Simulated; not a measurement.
# The 1T-NiCl2 monolayer between two gates, part 2 of 3

Aim: charge, voltage and capacitance of the 1T-NiCl2 monolayer in a field-effect set-up.

Plane-wave DFT, PBE-D3(BJ), built-in PAW.

So far. Step 2 (Relaxing the slab): The lattice constant a goes from 3.500 to 3.452 Å.

## Step 3: Gated layer, added electrons 0

The slab is cut off from its images along the normal. A charged sheet stands for each gate, the layer takes the opposite charge, and a barrier ahead of the sheet keeps electrons from leaking to it. The uncharged case sets the zero; a dense mesh is needed because few carriers fill a small part of the zone.

The cell differs from the one that the last finished run ended in (c 34.629 → 34.433 Å).

File input.yaml:

```yaml
crystal:
  lattice:
    - [3.4522872836, 0.0, 0.0]
    - [-1.7261436418, 2.9897684888, 0.0]
    - [0.0, 0.0, 34.4332998469]
  atoms:
    - { symbol: Cl, position: [0.6666666667, 0.3333333333, 0.4617623077], spin: 0.21 }
    - { symbol: Ni, position: [0.0, 0.0, 0.5], spin: 1.47 }
    - { symbol: Cl, position: [0.3333333333, 0.6666666667, 0.5382376923], spin: 0.21 }
  periodic: [true, true, false]
  symmetry: { detect: true }
magnetization:
  spin_polarized: true
kpoints:
  mp_grid: { grid: [48, 48, 1] }
  band_path:
    path: [[0, 0, 0], [0.5, 0, 0], [0.33333333, 0.33333333, 0], [0, 0, 0]]
    npoints: 16
hamiltonian:
  xc: pbe
  dispersion: d3bj
scf:
  occupations: { method: fermi_dirac, width: 0.02585 }
  convergence: { dr2_threshold: 1.0e-10 }
output:
  forces: true
  eigenvalues: true
  dos: { projected: true, e_range: [-3, 3], de: 0.01 }
  write_potential: true
  write_density: true
  volumetric_format: npy
  elf: true
external_charges:
  - { charge: 0, barrier: 10, axis: 3, height: 23.033, sigma: 0.25 }
  - { charge: 0, barrier: 10, axis: 3, height: 11.4, sigma: 0.25 }
```

Run with:

```
$ dft run input.yaml --threads 8 --pin off --max-ram 12288MiB --backend cpu --events-out ev --progress --plain --runs-dir out
```

Numbers of over 12 decimals in the logs are rounded to 6 here.

Output:

```text
[...]
Crystal: 3 atoms, lattice volume = 355.405 Å³
Basis set: ecut = 420 eV, 6871 PW (Γ), exchange–correlation on 48×48×480 points (8 copies of the dense FFT grid, shifted against one another)
Bands: 21, of which v1, the nominal top of the filled ones, is band 16 counted from 1 (15 counted from 0)
Symmetry: 6 space group operations
k-points: 217 of 2304 (time reversal used)
[...]
Starting moments: Σ|m| = 1.89 μB on 3 of 3 sites
[...]
SCF iter  13: F=-8001.171262 eV  HF=-8001.171262 eV  |F-HF|=2.00e-11  |Δ(HF+E_count)|=  4.37e-10  Δρ=3.86e-8 (↑7.47e-9 ↓3.86e-8)  dr2=5.65e-12  dr2_m=1.11e-12  M=2.000 μB ∫|m|=2.072 μB  ethr=1.00e-12  ⟨swp⟩=13.0  Hψ=73764  notcnv=0
SCF 1 converged in 13 iterations: F = -8001.171262 eV  dr2 = 5.65e-12
[...]
NSCF: frozen V_eff on 49 k-points
SCF converged after 13 iterations
Magnetization: 2.0000 μB (17.0000 up, 15.0000 down)
Absolute magnetization: 2.0709 μB (∫|ρ↑−ρ↓|, with the PAW one-centre terms)
[...]
Per-site moments (μB) at R_I (Å): [(0.210632, 0.985377), (1.474338, 0.985377), (0.210632, 0.985377)]
Free energy (F): -8001.171262 eV
[...]
Internal energy: -8001.171262 eV  (E = F + TS)
E sigma→0 (E₀):  -8001.171262 eV
Fermi energy:    -5.983147 eV
[...]
--- Forces (eV/Å), atoms and charges each counted from 1 ---
  atom   1  Cl     0.00000000     0.00000000     0.00336828
  atom   2  Ni     0.00000000     0.00000000     0.00000012
  atom   3  Cl     0.00000000     0.00000000    -0.00336843
  external charge   1     0.00000000     0.00000000     0.00009771
  external charge   2     0.00000000     0.00000000    -0.00009761
  max |Σ_I F_I| component, the external charges' with the atoms': 6.53e-8 eV/Å
--- Band table (eV; the first three rows and the last of 434) ---
  k-point 0 ↑: bands = [... 12 lower, -8.1692, -8.1692, -7.9036, -6.5494, -6.5494, -1.6449, -0.3856, 0.1548, ... 1 higher]
  k-point 1 ↑: bands = [... 12 lower, -8.1815, -8.1509, -7.8857, -6.5628, -6.5527, -1.6277, -0.3665, 0.1632, ... 1 higher]
  k-point 2 ↑: bands = [... 12 lower, -8.2038, -8.1079, -7.8457, -6.6023, -6.5625, -1.5769, -0.3111, 0.1892, ... 1 higher]
  k-point 216 ↓: bands = [... 12 lower, -7.2990, -7.0124, -7.0124, -5.2073, -5.2073, 0.0866, 2.1942, 2.1942, ... 1 higher]
```

Wall time 60 s (8 threads of Arm Neoverse V2, shared host); peak memory 2.7 GiB.

Reading the cycles: dr2 is the Hartree energy of the density residual (eV), the measure of convergence; HF is the Harris–Foulkes estimate of the energy, which meets the free energy F at convergence.

This step gave:

```
gap on the k-mesh                                                                   : 1.173 eV
gap along the path                                                                  : 1.173 eV
gap, the smaller of path and mesh                                                   : 1.173 eV
potential beyond the upper barrier and gate, less the barrier, from the Fermi level : 5.983 eV
```

Running mean over a fixed 2.7 Å (it still follows the layers) of the planar mean; beyond a gate it holds the 10 eV model barrier. Electron's electrostatic potential energy less the Fermi level against z:

| z (Å) | electron's electrostatic potential energy less the Fermi level (eV) |
| --- | --- |
| 4 | 16.0 |
| 5 | 16.0 |
| 6 | 16.0 |
| 7 | 16.0 |
| 8 | 16.0 |
| 9 | 16.0 |
| 10 | 15.7 |
| 11 | 12.5 |
| 12 | 8.78 |
| 13 | 6.05 |
| 14 | 5.18 |
| 15 | 1.04 |
| 16 | -3.76 |
| 17 | -6.61 |
| 18 | -5.63 |
| 19 | -0.761 |
| 20 | 3.59 |
| 21 | 5.87 |
| 22 | 7.23 |
| 23 | 10.9 |
| 24 | 14.5 |
| 25 | 16.0 |
| 26 | 16.0 |
| 27 | 16.0 |
| 28 | 16.0 |
| 29 | 16.0 |
| 30 | 16.0 |
| 31 | 16.0 |

The density of states has structure finer than the step of the table below, so its rows give means over 0.2 eV, whole bins alone (the curve runs from -3 to 2.59 eV). Peaks (eV: height): total -1.84: 9.99, -1.35: 11.6, -1.12: 15.9, -1.08: 14.1, -1.00: 14.6, -0.92: 12.8, 0.94: 11.4; up -2.49: 3.80, -2.25: 4.96, -2.17: 7.98, -1.84: 9.99, -1.77: 6.39, -1.18: 5.82, -0.95: 5.21; down -1.35: 11.6, -1.30: 7.91, -1.12: 13.0, -1.08: 11.6, -1.00: 11.0, -0.92: 8.57, 0.94: 11.4.

Density of states against energy, zero at the Fermi level of the run, which the smearing sets inside the gap; means over each step; values in states/eV a cell:

| energy (eV) | total | up | down |
| --- | --- | --- | --- |
| -2.8 | 2.07 | 0.736 | 1.33 |
| -2.6 | 2.26 | 1.17 | 1.09 |
| -2.4 | 2.92 | 1.68 | 1.24 |
| -2.2 | 5.31 | 4.41 | 0.898 |
| -2.0 | 3.62 | 3.46 | 0.161 |
| -1.8 | 5.24 | 5.24 | 0 |
| -1.6 | 0.116 | 0.116 | 0 |
| -1.4 | 4.32 | 0 | 4.32 |
| -1.2 | 6.93 | 2.90 | 4.03 |
| -1.0 | 10.8 | 3.69 | 7.15 |
| -0.8 | 3.08 | 2.94 | 0.142 |
| -0.6 | 0.424 | 0.424 | 0 |
| -0.4 | 0 | 0 | 0 |
| -0.2 | 0 | 0 | 0 |
| 0.0 | 0 | 0 | 0 |
| 0.2 | 0 | 0 | 0 |
| 0.4 | 0 | 0 | 0 |
| 0.6 | 2.16 | 0 | 2.16 |
| 0.8 | 3.92 | 0 | 3.92 |
| 1.0 | 3.91 | 0 | 3.91 |
| 1.2 | 0 | 0 | 0 |

Projected DOS per atom over height of the atomic layer and energy from the Fermi level. Layers: Cl Ni Cl from below.

Ten even steps from '0' (0.00 states/eV) to '9' (7.23 states/eV), each cell a mean:
```
000
000
000
000
000
000
040
030
000
000
000
000
000
131
191
050
000
050
050
121
101
101
```
Columns: height of the atomic layer (Å) from 15.9 to 18.5; rows upwards: energy from the Fermi level (eV) from -2.98 to 2.57.

Projected DOS per atom, spin up over height of the atomic layer and energy from the Fermi level. Layers: Cl Ni Cl from below.

Ten even steps from '0' (0.00 states/eV) to '9' (4.01 states/eV), each cell a mean:
```
000
000
000
000
000
000
000
000
000
000
000
000
000
232
242
000
010
191
090
040
101
000
```
Columns: height of the atomic layer (Å) from 15.9 to 18.5; rows upwards: energy from the Fermi level (eV) from -2.98 to 2.57.

Projected DOS per atom, spin down over height of the atomic layer and energy from the Fermi level. Layers: Cl Ni Cl from below.

Ten even steps from '0' (0.00 states/eV) to '9' (5.59 states/eV), each cell a mean:
```
000
000
000
000
000
000
151
040
000
000
000
000
000
020
090
060
000
000
000
101
000
101
```
Columns: height of the atomic layer (Å) from 15.9 to 18.5; rows upwards: energy from the Fermi level (eV) from -2.98 to 2.57.

Deep bands are left out, so band numbers here count from the lowest band kept and differ from the log's. The electronic bands at the labelled points (eV, zero at the Fermi level of the run, which the smearing sets inside the gap; # counts the bands kept):

| point | up #8 | up #9 | up #10 | up #11 | down #8 | down #9 | down #10 | down #11 |
| --- | --- | --- | --- | --- | --- | --- | --- | --- |
| Γ | -2.19 | -1.92 | -0.57 | -0.57 | -1.43 | -1.12 | 1.03 | 1.03 |
| halfway | -1.86 | -1.73 | -1.25 | -0.78 | -1.09 | -0.91 | 0.62 | 0.94 |
| M | -2.16 | -1.95 | -0.85 | -0.72 | -1.16 | -1.08 | 0.97 | 0.99 |
| halfway | -2.06 | -1.88 | -1.04 | -0.93 | -1.11 | -1.06 | 0.77 | 0.94 |
| K | -1.87 | -1.87 | -1.14 | -1.14 | -1.03 | -1.03 | 0.78 | 0.78 |
| halfway | -1.81 | -1.77 | -1.10 | -1.10 | -1.03 | -0.96 | 0.71 | 0.77 |
| Γ | -2.19 | -1.92 | -0.57 | -0.57 | -1.43 | -1.12 | 1.03 | 1.03 |

Spin density in the ca plane at fractional y = 0.000, with atoms of Ni within 0.2 Å of it.

Ten even steps from '0' (0.0 e/Å³) to '9' (4.7 e/Å³), each cell a mean:
```
00000000000000000000000252000000000000000000
00000000000000000000000000000000000000000000
00000000000000000000000000000000000000000000
00000000000000000000000000000000000000000000
00000000000000000000000000000000000000000000
00000000000000000000000000000000000000000000
00000000000000000000000000000000000000000000
00000000000000000000000111000000000000000000
00000000000000000000000392000000000000000000
```
Columns run along c (16.0 Å, from fractional 0.25 to 0.71 of the cell), rows up along a (3.5 Å). Atoms in or near the plane, at fractional coordinates: Ni at (0.50, 0.00).

Electrostatic potential energy in the ca plane at fractional y = 0.000, with atoms of Ni within 0.2 Å of it. With pseudopotentials it is smooth inside the atoms' cores, unlike the true potential.

Ten even steps from '0' (-32 eV) to '9' (10 eV), each cell a mean:
```
99999999877777777777651000267777777777779999
99999999877777777777664101467777777777779999
99999999877777777777666555666777777777779999
99999999877777777776666666666677777777779999
99999999877777777776556666655677777777779999
99999999877777777776666666666677777777779999
99999999877777777777665324566777777777779999
99999999877777777777662000367777777777779999
99999999877777777777651000156777777777779999
```
Columns run along c (16.0 Å, from fractional 0.25 to 0.71 of the cell; values clipped at the 3rd and 97th percentile), rows up along a (3.5 Å). Atoms in or near the plane, at fractional coordinates: Ni at (0.50, 0.00).

ELF in the ca plane at fractional y = 0.000, with atoms of Ni within 0.2 Å of it. It is the smooth field of the valence electrons, not physical close to the nuclei.

Values, 5 rows by 16 columns, each cell a mean:
```
0.00 0.00 0.00 0.00 0.00 0.00 0.04 0.13 0.30 0.24 0.11 0.02 0.00 0.00 0.00 0.00
0.00 0.00 0.00 0.00 0.00 0.03 0.32 0.57 0.21 0.30 0.57 0.22 0.01 0.00 0.00 0.00
0.00 0.00 0.00 0.00 0.00 0.06 0.49 0.75 0.31 0.45 0.75 0.37 0.03 0.00 0.00 0.00
0.00 0.00 0.00 0.00 0.00 0.02 0.21 0.43 0.19 0.23 0.42 0.14 0.01 0.00 0.00 0.00
0.00 0.00 0.00 0.00 0.00 0.00 0.02 0.10 0.39 0.30 0.07 0.01 0.00 0.00 0.00 0.00
```
Columns run along c (16.0 Å, from fractional 0.25 to 0.71 of the cell), rows up along a (3.5 Å). Atoms in or near the plane, at fractional coordinates: Ni at (0.50, 0.00).

The gap, the smaller of path and mesh, is 1.173 eV.

## Step 4: Gated layer, added electrons 0.5×10¹³ per cm²

input.yaml, the sections that differ from step 3:

```yaml
total_charge: -0.00516
kpoints:
  mp_grid: { grid: [48, 48, 1] }
output:
  forces: true
  eigenvalues: true
  write_potential: true
  write_density: true
  volumetric_format: npy
external_charges:
  - { charge: 0, barrier: 10, axis: 3, height: 23.033, sigma: 0.25 }
  - { charge: 0.00258, axis: 3, height: 24.533, sigma: 0.5 }
  - { charge: 0, barrier: 10, axis: 3, height: 11.4, sigma: 0.25 }
  - { charge: 0.00258, axis: 3, height: 9.9, sigma: 0.5 }
# crystal, magnetization, hamiltonian, scf: as in step 3
```

Output:

```text
[...]
Crystal: 3 atoms, lattice volume = 355.405 Å³
Basis set: ecut = 420 eV, 6871 PW (Γ), exchange–correlation on 48×48×480 points (8 copies of the dense FFT grid, shifted against one another)
Bands: 21, of which v1, the nominal top of the filled ones, is band 16 counted from 1 (15 counted from 0)
Symmetry: 6 space group operations
k-points: 217 of 2304 (time reversal used)
[...]
Starting moments: Σ|m| = 1.89 μB on 3 of 3 sites
[...]
SCF iter  13: F=-8001.198918 eV  HF=-8001.198918 eV  |F-HF|=4.27e-11  |Δ(HF+E_count)|=  4.23e-10  Δρ=3.91e-8 (↑1.04e-8 ↓3.91e-8)  dr2=7.44e-12  dr2_m=8.44e-13  M=1.995 μB ∫|m|=2.066 μB  ethr=1.00e-12  ⟨swp⟩=8.9  Hψ=67141  notcnv=0
SCF 1 converged in 13 iterations: F = -8001.198918 eV  dr2 = 7.44e-12
[...]
SCF converged after 13 iterations
Magnetization: 1.9948 μB (17.0000 up, 15.0052 down)
Absolute magnetization: 2.0656 μB (∫|ρ↑−ρ↓|, with the PAW one-centre terms)
[...]
Per-site moments (μB) at R_I (Å): [(0.209397, 0.985377), (1.472191, 0.985377), (0.209397, 0.985377)]
Free energy (F): -8001.198918 eV
[...]
Internal energy: -8001.198235 eV  (E = F + TS)
E sigma→0 (E₀):  -8001.198576 eV
Entropy (-TS):   -0.000683 eV (-0.228 meV/atom)
Fermi energy:    -5.209217 eV
[...]
--- Forces (eV/Å), atoms and charges each counted from 1 ---
  atom   1  Cl     0.00000000     0.00000000    -0.00120689
  atom   2  Ni    -0.00000000     0.00000000    -0.00000036
  atom   3  Cl     0.00000000     0.00000000     0.00120708
  external charge   1     0.00000000     0.00000000     0.00010332
  external charge   2     0.00000000     0.00000000    -0.00005834
  external charge   3     0.00000000     0.00000000    -0.00010322
  external charge   4     0.00000000     0.00000000     0.00005834
  max |Σ_I F_I| component, the external charges' with the atoms': 7.71e-8 eV/Å
--- Band table (eV; the first three rows and the last of 434) ---
  k-point 0 ↑: bands = [... 12 lower, -7.9377, -7.9377, -7.6636, -6.3125, -6.3125, -1.4332, -0.1733, 0.3299, ... 1 higher]
  k-point 1 ↑: bands = [... 12 lower, -7.9486, -7.9186, -7.6462, -6.3260, -6.3159, -1.4161, -0.1550, 0.3391, ... 1 higher]
  k-point 2 ↑: bands = [... 12 lower, -7.9682, -7.8742, -7.6068, -6.3654, -6.3257, -1.3655, -0.1022, 0.3679, ... 1 higher]
  k-point 216 ↓: bands = [... 12 lower, -7.0587, -6.7724, -6.7724, -4.9711, -4.9711, 0.3154, 2.4136, 2.4136, ... 1 higher]
```

Run time: 55 s. Hardware: 8 threads; peak memory 2.7 GiB; 7.2 min of CPU time.

This step gave:

- energy at zero smearing: -8001.1986 eV
- total moment: 1.995 μB
- site moments: 0.2094, 1.472, 0.2094 μB
- potential beyond the upper barrier and gate, less the barrier, from the Fermi level: 5.209 eV

Against the uncharged case this takes +0.77 V.

## Step 5: Gated layer, added electrons -0.5×10¹³ per cm²

input.yaml: that of step 4 with these lines changed.

```diff
@@ -13,3 +13,3 @@
   spin_polarized: true
-total_charge: -0.00516
+total_charge: 0.00516
 kpoints:
@@ -30,4 +30,4 @@
   - { charge: 0, barrier: 10, axis: 3, height: 23.033, sigma: 0.25 }
-  - { charge: 0.00258, axis: 3, height: 24.533, sigma: 0.5 }
+  - { charge: -0.00258, axis: 3, height: 24.533, sigma: 0.5 }
   - { charge: 0, barrier: 10, axis: 3, height: 11.4, sigma: 0.25 }
-  - { charge: 0.00258, axis: 3, height: 9.9, sigma: 0.5 }
+  - { charge: -0.00258, axis: 3, height: 9.9, sigma: 0.5 }
```

Output:

```text
[...]
Crystal: 3 atoms, lattice volume = 355.405 Å³
Basis set: ecut = 420 eV, 6871 PW (Γ), exchange–correlation on 48×48×480 points (8 copies of the dense FFT grid, shifted against one another)
Bands: 21, of which v1, the nominal top of the filled ones, is band 16 counted from 1 (15 counted from 0)
Symmetry: 6 space group operations
k-points: 217 of 2304 (time reversal used)
[...]
k-point 0 ↑: bands = [... 12 lower, -8.4008, -8.4008, -8.1370, -6.7816, -6.7816, -1.8570, -0.6013, -0.0176, ... 1 higher]
  k-point 1 ↑: bands = [... 12 lower, -8.4135, -8.3828, -8.1190, -6.7950, -6.7849, -1.8398, -0.5815, -0.0100, ... 1 higher]
  k-point 2 ↑: bands = [... 12 lower, -8.4367, -8.3402, -8.0788, -6.8345, -6.7947, -1.7888, -0.5241, 0.0137, ... 1 higher]
  k-point 216 ↓: bands = [... 12 lower, -7.5355, -7.2493, -7.2493, -5.4444, -5.4444, -0.1428, 1.9739, 1.9739, ... 1 higher]
[key lines of the parts left out:]
SCF converged after 13 iterations
Magnetization: 1.9948 μB (16.9948 up, 15.0000 down)
Free energy (F): -8001.137173 eV
Fermi energy:    -6.756857 eV
```

It took 56 s on 8 threads; peak memory 2.7 GiB; 7.3 min of CPU time.

Against the uncharged case this takes -0.77 V.

## Step 6: Gated layer, added electrons 2×10¹³ per cm²

input.yaml: that of step 5 with these lines changed.

```diff
@@ -13,3 +13,3 @@
   spin_polarized: true
-total_charge: 0.00516
+total_charge: -0.020644
 kpoints:
@@ -30,4 +30,4 @@
   - { charge: 0, barrier: 10, axis: 3, height: 23.033, sigma: 0.25 }
-  - { charge: -0.00258, axis: 3, height: 24.533, sigma: 0.5 }
+  - { charge: 0.010322, axis: 3, height: 24.533, sigma: 0.5 }
   - { charge: 0, barrier: 10, axis: 3, height: 11.4, sigma: 0.25 }
-  - { charge: -0.00258, axis: 3, height: 9.9, sigma: 0.5 }
+  - { charge: 0.010322, axis: 3, height: 9.9, sigma: 0.5 }
```

Output:

```text
[...]
Crystal: 3 atoms, lattice volume = 355.405 Å³
Basis set: ecut = 420 eV, 6871 PW (Γ), exchange–correlation on 48×48×480 points (8 copies of the dense FFT grid, shifted against one another)
Bands: 21, of which v1, the nominal top of the filled ones, is band 16 counted from 1 (15 counted from 0)
Symmetry: 6 space group operations
k-points: 217 of 2304 (time reversal used)
[...]
k-point 0 ↑: bands = [... 12 lower, -7.2442, -7.2442, -6.9441, -5.6027, -5.6027, -0.8044, 0.4345, 0.8785, ... 1 higher]
  k-point 1 ↑: bands = [... 12 lower, -7.2504, -7.2223, -6.9281, -5.6161, -5.6060, -0.7876, 0.4494, 0.8915, ... 1 higher]
  k-point 2 ↑: bands = [... 12 lower, -7.2616, -7.1736, -6.8908, -5.6555, -5.6159, -0.7379, 0.4913, 0.9317, ... 1 higher]
  k-point 216 ↓: bands = [... 12 lower, -6.3386, -6.0533, -6.0533, -4.2631, -4.2631, 1.0005, 3.0693, 3.0693, ... 1 higher]
[key lines of the parts left out:]
SCF converged after 13 iterations
Magnetization: 1.9794 μB (17.0000 up, 15.0206 down)
Free energy (F): -8001.274240 eV
Fermi energy:    -4.464302 eV
```

Elapsed: 55 s, on 8 threads; peak memory 2.7 GiB.

Against the uncharged case this takes +1.52 V.

## Step 7: Gated layer, added electrons -2×10¹³ per cm²

input.yaml: that of step 6 with these lines changed.

```diff
@@ -13,3 +13,3 @@
   spin_polarized: true
-total_charge: -0.020644
+total_charge: 0.020644
 kpoints:
@@ -30,4 +30,4 @@
   - { charge: 0, barrier: 10, axis: 3, height: 23.033, sigma: 0.25 }
-  - { charge: 0.010322, axis: 3, height: 24.533, sigma: 0.5 }
+  - { charge: -0.010322, axis: 3, height: 24.533, sigma: 0.5 }
   - { charge: 0, barrier: 10, axis: 3, height: 11.4, sigma: 0.25 }
-  - { charge: 0.010322, axis: 3, height: 9.9, sigma: 0.5 }
+  - { charge: -0.010322, axis: 3, height: 9.9, sigma: 0.5 }
```

Output:

```text
[...]
Crystal: 3 atoms, lattice volume = 355.405 Å³
Basis set: ecut = 420 eV, 6871 PW (Γ), exchange–correlation on 48×48×480 points (8 copies of the dense FFT grid, shifted against one another)
Bands: 21, of which v1, the nominal top of the filled ones, is band 16 counted from 1 (15 counted from 0)
Symmetry: 6 space group operations
k-points: 217 of 2304 (time reversal used)
[...]
k-point 0 ↑: bands = [... 12 lower, -9.0968, -9.0968, -8.8382, -7.4793, -7.4793, -2.4988, -1.2624, -0.5267, ... 1 higher]
  k-point 1 ↑: bands = [... 12 lower, -9.1107, -9.0796, -8.8198, -7.4927, -7.4826, -2.4814, -1.2415, -0.5204, ... 1 higher]
  k-point 2 ↑: bands = [... 12 lower, -9.1361, -9.0382, -8.7790, -7.5321, -7.4924, -2.4300, -1.1803, -0.5011, ... 1 higher]
  k-point 216 ↓: bands = [... 12 lower, -8.2462, -7.9610, -7.9610, -6.1567, -6.1567, -0.8322, 1.3105, 1.3105, ... 1 higher]
[key lines of the parts left out:]
SCF converged after 12 iterations
Magnetization: 1.9794 μB (16.9794 up, 15.0000 down)
Free energy (F): -8001.027202 eV
Fermi energy:    -7.503732 eV
```

Run time: 54 s. Hardware: 8 threads; peak memory 2.7 GiB; 7 min of CPU time.

Against the uncharged case this takes -1.52 V.

(Continued in part 3 of 3.)

[Logs are printed without paths, hosts, clocks, repeated set-up lines and the standing remarks that a program may print on its own settings, such as how far it seeks lower states.]

[Hosts, paths, dates, database ids (printed as entryN), source tags and the programs' standing remarks are cut or masked in the printed files.]

[Maps of the electrostatic potential energy from the program leave out the sawtooth potential of an applied field or a dipole correction, so their vacuum need not be flat; planar profiles and work functions include it.]

[The density of states shown here was stored with 400 of the rows of the run's finer table, so its peaks can read low, often by over a quarter, or be missed, and its means over a window can be off by a tenth or more.]
